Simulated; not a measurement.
# Al(111) with 4 layers of random Al-Os, 2x2: scattering by chemical disorder, part 2 of 2

Wanted: resistance against the alloy's length, first Al(111) with 4 layers of random Al-Os, 2x2.

unnamed code; plane-wave DFT, PBE, PAW files; ballistic transport by layer matching (Landauer), zero bias; PAW set soft_1.

So far. Step 3 (With 8 alloy layers): Over the solved energies the transmission per spin lies between 1.36 and 1.39, out of 5.49 channels of the lead on average (up to 5.59).

## Step 4: With 12 alloy layers

In 12 layers a share of 0.25 of the sites is given to Os at random. A fresh draw is used; the growth of the resistance with length is what counts.

System of this step: Al(111) with 12 layers of random Al-Os, 2x2. The cell holds 72 atoms: 60 Al and 12 Os. Cell: a = 5.725 Å, b = 5.725 Å, c = 42.068 Å, α = 90.0°, β = 90.0°, γ = 120.0°. It derives from Al. Regions: lead, 24 atoms (24 Al); scattering region, 48 atoms (36 Al and 12 Os). The structure is stacked along c, and the current runs across the ab planes.

input.yaml reads:

```yaml
crystal:
  lattice:
    - [5.7246940741, 0.0, 0.0]
    - [-2.862347037, 4.957730497, 0.0]
    - [0.0, 0.0, 42.0677382451]
  atoms:
    - { symbol: Al, position: [0.0, 0.0, 0.0277777778] }
    - { symbol: Al, position: [0.0, 0.5, 0.0277777778] }
    - { symbol: Al, position: [0.5, 0.0, 0.0277777778] }
    - { symbol: Al, position: [0.5, 0.5, 0.0277777778] }
    - { symbol: Al, position: [0.1666666667, 0.3333333333, 0.0833333333] }
    - { symbol: Al, position: [0.1666666667, 0.8333333333, 0.0833333333] }
    - { symbol: Al, position: [0.6666666667, 0.3333333333, 0.0833333333] }
    - { symbol: Al, position: [0.6666666667, 0.8333333333, 0.0833333333] }
    - { symbol: Al, position: [0.3333333333, 0.1666666667, 0.1388888889] }
    - { symbol: Al, position: [0.3333333333, 0.6666666667, 0.1388888889] }
    - { symbol: Al, position: [0.8333333333, 0.1666666667, 0.1388888889] }
    - { symbol: Al, position: [0.8333333333, 0.6666666667, 0.1388888889] }
    - { symbol: Al, position: [0.0, 0.0, 0.1944444444] }
    - { symbol: Al, position: [0.0, 0.5, 0.1944444444] }
    - { symbol: Al, position: [0.5, 0.0, 0.1944444444] }
    - { symbol: Al, position: [0.5, 0.5, 0.1944444444] }
    - { symbol: Al, position: [0.1666666667, 0.3333333333, 0.25] }
    - { symbol: Al, position: [0.1666666667, 0.8333333333, 0.25] }
    - { symbol: Os, position: [0.6666666667, 0.3333333333, 0.25] }
    - { symbol: Al, position: [0.6666666667, 0.8333333333, 0.25] }
    - { symbol: Os, position: [0.3333333333, 0.1666666667, 0.3055555556] }
    - { symbol: Os, position: [0.3333333333, 0.6666666667, 0.3055555556] }
    - { symbol: Al, position: [0.8333333333, 0.1666666667, 0.3055555556] }
    - { symbol: Al, position: [0.8333333333, 0.6666666667, 0.3055555556] }
    - { symbol: Al, position: [0.0, 0.0, 0.3611111111] }
    - { symbol: Os, position: [0.0, 0.5, 0.3611111111] }
    - { symbol: Al, position: [0.5, 0.0, 0.3611111111] }
    - { symbol: Al, position: [0.5, 0.5, 0.3611111111] }
    - { symbol: Os, position: [0.1666666667, 0.3333333333, 0.4166666667] }
    - { symbol: Al, position: [0.1666666667, 0.8333333333, 0.4166666667] }
    - { symbol: Os, position: [0.6666666667, 0.3333333333, 0.4166666667] }
    - { symbol: Al, position: [0.6666666667, 0.8333333333, 0.4166666667] }
    - { symbol: Al, position: [0.3333333333, 0.1666666667, 0.4722222222] }
    - { symbol: Al, position: [0.3333333333, 0.6666666667, 0.4722222222] }
    - { symbol: Os, position: [0.8333333333, 0.1666666667, 0.4722222222] }
    - { symbol: Al, position: [0.8333333333, 0.6666666667, 0.4722222222] }
    - { symbol: Al, position: [0.0, 0.0, 0.5277777778] }
    - { symbol: Al, position: [0.0, 0.5, 0.5277777778] }
    - { symbol: Al, position: [0.5, 0.0, 0.5277777778] }
    - { symbol: Al, position: [0.5, 0.5, 0.5277777778] }
    - { symbol: Al, position: [0.1666666667, 0.3333333333, 0.5833333333] }
    - { symbol: Al, position: [0.1666666667, 0.8333333333, 0.5833333333] }
    - { symbol: Al, position: [0.6666666667, 0.3333333333, 0.5833333333] }
    - { symbol: Al, position: [0.6666666667, 0.8333333333, 0.5833333333] }
    - { symbol: Os, position: [0.3333333333, 0.1666666667, 0.6388888889] }
    - { symbol: Al, position: [0.3333333333, 0.6666666667, 0.6388888889] }
    - { symbol: Os, position: [0.8333333333, 0.1666666667, 0.6388888889] }
    - { symbol: Al, position: [0.8333333333, 0.6666666667, 0.6388888889] }
    - { symbol: Al, position: [0.0, 0.0, 0.6944444444] }
    - { symbol: Os, position: [0.0, 0.5, 0.6944444444] }
    - { symbol: Al, position: [0.5, 0.0, 0.6944444444] }
    - { symbol: Os, position: [0.5, 0.5, 0.6944444444] }
    - { symbol: Al, position: [0.1666666667, 0.3333333333, 0.75] }
    - { symbol: Al, position: [0.1666666667, 0.8333333333, 0.75] }
    - { symbol: Al, position: [0.6666666667, 0.3333333333, 0.75] }
    - { symbol: Os, position: [0.6666666667, 0.8333333333, 0.75] }
    - { symbol: Al, position: [0.3333333333, 0.1666666667, 0.8055555556] }
    - { symbol: Al, position: [0.3333333333, 0.6666666667, 0.8055555556] }
    - { symbol: Al, position: [0.8333333333, 0.1666666667, 0.8055555556] }
    - { symbol: Al, position: [0.8333333333, 0.6666666667, 0.8055555556] }
    - { symbol: Al, position: [0.0, 0.0, 0.8611111111] }
    - { symbol: Al, position: [0.0, 0.5, 0.8611111111] }
    - { symbol: Al, position: [0.5, 0.0, 0.8611111111] }
    - { symbol: Al, position: [0.5, 0.5, 0.8611111111] }
    - { symbol: Al, position: [0.1666666667, 0.3333333333, 0.9166666667] }
    - { symbol: Al, position: [0.1666666667, 0.8333333333, 0.9166666667] }
    - { symbol: Al, position: [0.6666666667, 0.3333333333, 0.9166666667] }
    - { symbol: Al, position: [0.6666666667, 0.8333333333, 0.9166666667] }
    - { symbol: Al, position: [0.3333333333, 0.1666666667, 0.9722222222] }
    - { symbol: Al, position: [0.3333333333, 0.6666666667, 0.9722222222] }
    - { symbol: Al, position: [0.8333333333, 0.1666666667, 0.9722222222] }
    - { symbol: Al, position: [0.8333333333, 0.6666666667, 0.9722222222] }
kpoints:
  mp_grid: { grid: [5, 5, 1] }
hamiltonian:
  xc: pbe
  pseudopotentials: { kind: paw, paw: { folder: soft_1 } }
scf:
  occupations: { method: fermi_dirac, width: 0.1 }
output:
  transmission:
    leads: [[0, 4]]
    kmesh: [10, 10]
    e_range: [-0.05, 0.05]
    de: 0.05
  write_potential: true
  write_density: true
  volumetric_format: npy
```

Run with:

```bash
$ dft run input.yaml --threads 4 --pin off --max-ram 15360MiB --backend cpu --events-out ev --progress --plain --runs-dir out
```

Numbers of over 12 decimals in the logs are rounded to 6 here.

What it wrote:

```text
[...]
Crystal: 72 atoms, lattice volume = 1193.945 Å³
Basis set: ecut = 420 eV, 23469 PW (Γ)
Bands: 258, of which v1, the nominal top of the filled ones, is band 186 counted from 1 (185 counted from 0)
Symmetry: 1 space group operations
[...]
k-points: 13 of 25 (time reversal used)
[...]
SCF iter   1: F=—  HF=-168894.484003 eV  |F-HF|=—  |Δ(HF+E_count)|=         —  Δρ=6.08e-2  dr2=3.58e2  ethr=3.10e-3  ⟨swp⟩=6.5  Hψ=13946  notcnv=0  defer=15
[...]
SCF iter  10: F=-168882.846917 eV  HF=-168882.846917 eV  |F-HF|=1.02e-8  |Δ(HF+E_count)|=   5.70e-9  Δρ=2.76e-7  dr2=1.07e-8  ethr=2.69e-11  ⟨swp⟩=11.5  Hψ=10802  notcnv=0
SCF 1 converged in 10 iterations: F = -168882.846917 eV  dr2 = 1.07e-8
[...]
transmission: 336 of 3328 steps passed
transmission: 666 of 3328 steps passed
[...]
transmission: 3328 of 3328 steps passed
SCF converged after 10 iterations
Free energy (F): -168882.846917 eV
[...]
Internal energy: -168881.492261 eV  (E = F + TS)
E sigma→0 (E₀):  -168882.169589 eV
Entropy (-TS):   -1.354656 eV (-18.815 meV/atom)
Fermi energy:    9.990655 eV
[...]
--- Band table (eV; the first three rows and the last of 13) ---
  k-point 0: bands = [... 182 lower, 9.5558, 9.5708, 9.6182, 9.6776, 9.6935, 9.7352, 9.7549, 9.7968, ... 68 higher]
  k-point 1: bands = [... 182 lower, 9.6103, 9.6775, 9.7236, 9.7473, 9.7846, 9.9081, 9.9181, 9.9615, ... 68 higher]
  k-point 2: bands = [... 182 lower, 10.0242, 10.0329, 10.0892, 10.1433, 10.1973, 10.2213, 10.2376, 10.2578, ... 68 higher]
  k-point 12: bands = [... 182 lower, 9.7850, 9.8348, 9.8745, 9.9329, 9.9942, 10.0665, 10.0903, 10.1267, ... 68 higher]
--- Transmission ---
  basis      : 253 plane waves across, 64 finite elements along
  points     : 52, standing for a mesh of 10 x 10
[...]
channels       : 5.530000e0 a spin
[...]
junction   : crystal 0 to crystal 0, 0.70 to 40.43 Å
    transmission   : 8.919519e-1 a spin
[...]
```

Run time: 14 min. Hardware: 4 threads of Arm Neoverse V1, shared host; peak memory 6.6 GiB; 47 min of CPU time.

This step gave:

* free energy: -168882.8469 eV
* energy at zero smearing: -168882.1696 eV
* Fermi energy: 9.991 eV
* transmission per spin nearest the Fermi level: 0.8920
* open channels per spin nearest the Fermi level: 5.53
* step of the lead's potential: 18.5 meV

Per spin. The transmission, zone mean by energy, zero at the Fermi level:

```
energy (eV)  transmission, zone mean
    -0.0500                    0.846
     0.0000                    0.892
     0.0500                    0.887
```

Over the solved energies the transmission per spin lies between 0.846 and 0.892, out of 5.47 channels of the lead on average (up to 5.59).

## Step 5: The fit

This step: plane-wave DFT, PBE, PAW files; ballistic transport by layer matching (Landauer), zero bias; residual resistivity from the slope of the area resistance, atoms on the host's lattice; PAW set soft_1.

Numbers from this step:

```yaml
resistivity: 128.8 µΩ cm
intercept: -0.1987 fΩ m²
scatter_about_the_fit: 0.1435 fΩ m²
```

Resistance, by row:

```
run  length (Å)       T  channels N  RA (fΩ m²)
 n4       9.348   2.062        5.47       1.107
 n8        18.7    1.37        5.49       2.007
n12       28.05  0.8751        5.47       3.516
```

Area resistance against length of the alloy:

```
length of the alloy (Å)  area resistance (fΩ m²)
                   9.35                     1.11
                  18.70                     2.01
                  28.05                     3.52
```

The area resistance goes from 1.1 to 3.5 fΩ m² between 9.3 and 28.0 Å, a slope of 129 µΩ cm.

By hand from the end points: (3.516 − 1.107) fΩ m² / (28.05 − 9.35) Å = 129 µΩ cm, since 1 fΩ m² per Å is 1000 µΩ cm.

## Step 6: What came out

| Property | Result |
| --- | --- |
| resistivity from the slope | 129 µΩ cm |
| area resistance over 9.35 Å | 1.11 fΩ m² |
| area resistance over 18.7 Å | 2.01 fΩ m² |
| area resistance over 28.0 Å | 3.52 fΩ m² |

The slope gives 129 µΩ cm. The points scatter by 0.14 fΩ m² about the line, with one random draw a length in a 2x2 cell, so the slope is a rough value. Read with a model of isotropic scattering on a spherical Fermi surface and the lead's 1.5×10¹⁵ S/m², this slope means a mean free path near 3.9 Å; over these lengths the model's slope is within 3 % of its bulk resistivity, though a free path of a few ångströms strains the picture. The atoms sit on the host's lattice, so scattering by size misfit is left out. Spin-orbit coupling is left out, which matters for Os.

[Logs are printed without paths, hosts, clocks, repeated set-up lines and the standing remarks that a program may print on its own settings, such as how far it seeks lower states.]

[Hosts, paths, dates, database ids (printed as entryN), source tags and the programs' standing remarks are cut or masked in the printed files.]
